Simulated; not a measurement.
# ScInSe3 (model cell, started as cubic perovskite with In in the octahedra): phonon inputs changed

Aim: a phonon run on ScInSe3 (model cell, started as cubic perovskite with In in the octahedra) at the usual settings, then tests of other inputs against it.

Program: an electronic-structure code. Level of theory: DFT PBEsol, scalar-relativistic, plane waves, PAW; PAW set soft_1. Results are calculated unless marked as measured.

This is a report of a sequence of runs, with most program output left out.

The structure was built from a prototype and need not be the compound's stable phase.

## (1) Set-up

Symmetry: Pm-3m, No. 221, cubic system. Conventional cell: a = 5.114 Å, b = 5.114 Å, c = 5.114 Å, α = 90.00°, β = 90.00°, γ = 90.00°. Nearest to Sc lie 12 Se at 3.62 Å. Nearest to In lie 6 Se at 2.56 Å. Nearest to Se lie 2 In at 2.56 Å and 4 Sc at 3.62 Å. Farther neighbours and most contacts between anions are not listed.

## (2) Modes at Γ

The cell comes from relaxations at this level that are not shown. The zone centre comes first: it holds the modes that light can see, as far as symmetry allows. No field response is asked, since the mesh shows no gap.

input.yaml reads:

```yaml
crystal:
  lattice:
    - [5.1138056482, 0.0, 0.0]
    - [0.0, 5.1138056482, 0.0]
    - [0.0, 0.0, 5.1138056482]
  atoms:
    - { symbol: Sc, position: [0.0, 0.0, 0.0] }
    - { symbol: In, position: [0.5, 0.5, 0.5] }
    - { symbol: Se, position: [0.5, 0.5, 0.0] }
    - { symbol: Se, position: [0.5, 0.0, 0.5] }
    - { symbol: Se, position: [0.0, 0.5, 0.5] }
kpoints:
  mp_grid: { grid: [8, 8, 8] }
hamiltonian:
  xc: pbesol
  pseudopotentials: { kind: paw, paw: { folder: soft_1 }, xc_functional: pbe }
scf:
  occupations: { method: methfessel_paxton, width: 0.2 }
output:
  eigenvalues: true
phonons:
  method: dfpt
```

Started as:

```bash
dft run input.yaml --threads 4 --pin off --max-ram 16384MiB --backend cpu --events-out ev --progress --plain --runs-dir out
```

Run time: 1.8 min. Hardware: 4 threads of Arm Neoverse V1, shared host; peak memory 2.5 GiB; 7 min of CPU time.

This step gave:

```
volume per atom                                         : 26.75 Å³
gap on the k-mesh                                       : 0 eV
sum-rule residual before enforcement                    : 2.09e-5 eV/Å²
point group                                             : m-3m
highest optical mode at the zone centre (no LO-TO term) : 273.9 cm⁻¹
lowest optical zone-centre mode                         : -190.1 cm⁻¹
```

Patterns of degenerate modes are one choice out of their space. The modes at Γ (shares of kinetic energy by element, %) (negative means imaginary):

```csv
mode,frequency (cm⁻¹),symmetry,Sc %,In %,Se %
1,-190.1,T1u,74,0,26
2,-190.1,T1u,74,0,26
3,-190.1,T1u,74,0,25
4,-121.6,T2u,0,0,100
5,-121.6,T2u,0,0,100
6,-121.6,T2u,0,0,100
7,-34.5,T1u,14,41,45
8,-34.5,T1u,14,41,45
9,-34.5,T1u,14,41,45
10,0.0,acoustic,11,29,60
11,0.0,acoustic,11,29,60
12,0.0,acoustic,11,29,60
13,273.9,T1u,0,30,70
14,273.9,T1u,0,30,70
15,273.9,T1u,0,30,70
```

Displacements in mode 2 (-190.1 cm⁻¹), the largest set to 1:
```
Sc1  0.00  0.08  1.00
In2  0.00  0.00  0.04
Se3  0.00 -0.02 -0.01
Se4  0.00  0.00 -0.31
Se5  0.00 -0.02 -0.31
```

Displacements in mode 4 (-121.6 cm⁻¹), the largest set to 1:
```
Sc1  0.00  0.00  0.00
In2  0.00  0.00  0.00
Se3 -0.33  1.00  0.00
Se4  0.33  0.00 -0.74
Se5  0.00 -1.00  0.74
```

Before it was imposed, the acoustic sum rule was missed by 2.1e-5 eV/Å². Small misses are needed for a sound result but don't prove that mesh and cutoff are converged. The lowest optical mode is imaginary, 190.1i cm⁻¹, so the energy falls along it.

## (3) The dispersion

Stability and thermal properties need the whole zone. Linear response on a 2×2×2 q mesh gives force constants as far as a supercell of that size would.

input.yaml: that of step 2 with these lines changed.

```diff
@@ -22 +22,8 @@
   method: dfpt
+  qmesh: [2, 2, 2]
+  temperatures: { t_max: 1000, t_step: 50 }
+  qpath:
+    path:
+      - [[0.0, 0.0, 0.0], [0.0, 0.5, 0.0], [0.5, 0.5, 0.0], [0.0, 0.0, 0.0], [0.5, 0.5, 0.5], [0.0, 0.5, 0.0]]
+      - [[0.5, 0.5, 0.5], [0.5, 0.5, 0.0]]
+    npoints: 10
```

It took 8.2 min on 4 threads; peak memory 2.1 GiB.

Numbers from this step:

| Item | Value |
| --- | --- |
| sum-rule residual before enforcement | 1.51e-5 eV/Å² |
| lowest frequency on the path | -190.1 cm⁻¹ |
| highest frequency on the path or at a solved wavevector | 276.1 cm⁻¹ |
| lowest mode on the q mesh (acoustic modes at Γ apart) | -190.1 cm⁻¹ |

Frequencies (cm⁻¹) solved at each irreducible wavevector; negative means imaginary. Frequencies by wavevector, by row:

```csv
q in reciprocal lattice units,star,mode 1,mode 2,mode 3,mode 4,mode 13,mode 14,mode 15
0 0 0,1,-190.1,-190.1,-190.1,-121.6,273.9,273.9,273.9
0 0 -0.5,3,-173.8,-173.8,-115.9,-100.7,223.3,274.1,274.1
0 -0.5 -0.5,3,-178.1,-178.1,-143.3,-106,183.6,251.4,274.3
-0.5 -0.5 -0.5,1,-189.6,-189.6,-189.6,-160,181.5,181.5,268.2
```

Symmetry leaves 4 wavevectors to solve. The lowest mode among them, the acoustic zeros apart, lies at Γ and is imaginary, 190.1i cm⁻¹, so the energy falls along it.

## (4) Test: looser force threshold

The change under test: looser force threshold. Small displacements give small forces, which a loose threshold can swamp. Against the base run the input also has finite displacements, to which this key belongs, in place of linear response, in the unit cell and a cap on SCF iterations.

input.yaml, the sections that differ from step 3:

```yaml
scf:
  occupations: { method: methfessel_paxton, width: 0.2 }
  max_iter: 80
phonons:
  method: fd
  supercell: [1, 1, 1]
  dr2_threshold: 0.0001
  amplitude: 0.002
# crystal, kpoints, hamiltonian, output: as in step 3
```

Run time: 25 s. Hardware: 4 threads; peak memory 0.93 GiB.

The run finished. A setting was moved off its sound value on purpose, so it serves as a test and not as the result.

The fault put into the input: a force threshold too loose for the displacement.

## (5) Test: symmetry off

The change under test: symmetry off. The result should not change, only the cost. Against the base run the input also has no q mesh.

input.yaml, the sections that differ from step 4:

```yaml
crystal:
  lattice:
    - [5.1138056482, 0.0, 0.0]
    - [0.0, 5.1138056482, 0.0]
    - [0.0, 0.0, 5.1138056482]
  atoms:
    - { symbol: Sc, position: [0.0, 0.0, 0.0] }
    - { symbol: In, position: [0.5, 0.5, 0.5] }
    - { symbol: Se, position: [0.5, 0.5, 0.0] }
    - { symbol: Se, position: [0.5, 0.0, 0.5] }
    - { symbol: Se, position: [0.0, 0.5, 0.5] }
  symmetry: { detect: false }
scf:
  occupations: { method: methfessel_paxton, width: 0.2 }
phonons:
  method: dfpt
# kpoints, hamiltonian, output: as in step 4
```

Run time: 5.5 min. Hardware: 4 threads; peak memory 4.7 GiB.

The run was cut off at the time limit after its SCF cycle had converged; no result of it is taken.

The program's message: “Warning:”

## (6) Outcome

```json
{
  "highest optical mode at the zone centre (no LO-TO term), base": "274 cm⁻¹",
  "lowest optical zone-centre mode, base": "-190 cm⁻¹"
}
```

**Reading.** With finite displacements and looser force threshold in place of linear response, the modes at Γ move by up to 16.5 cm⁻¹, and the result is not to be trusted. With symmetry off the run was stopped at its time limit after 328 s, which says nothing on the setting. The base run itself has imaginary modes: it ran to its end, but the structure is not a minimum. With no gap, or one that is small against the smearing, the frequencies hang on the k mesh and the smearing, most of all near Kohn anomalies. The PAW files were made for PBE and serve the other functionals too. A phonon run warned that its eigensolver left some bands unconverged in a pass. The starting cell was built on a prototype and not taken from a measurement, so the phase need not exist. These are harmonic frequencies at zero temperature: anharmonic shifts, linewidths and thermal expansion are left out.

[Logs are printed without paths, hosts, clocks, repeated set-up lines and the standing remarks that a program may print on its own settings, such as how far it seeks lower states.]

[Hosts, paths, dates, database ids (printed as entryN), source tags and the programs' standing remarks are cut or masked in the printed files.]
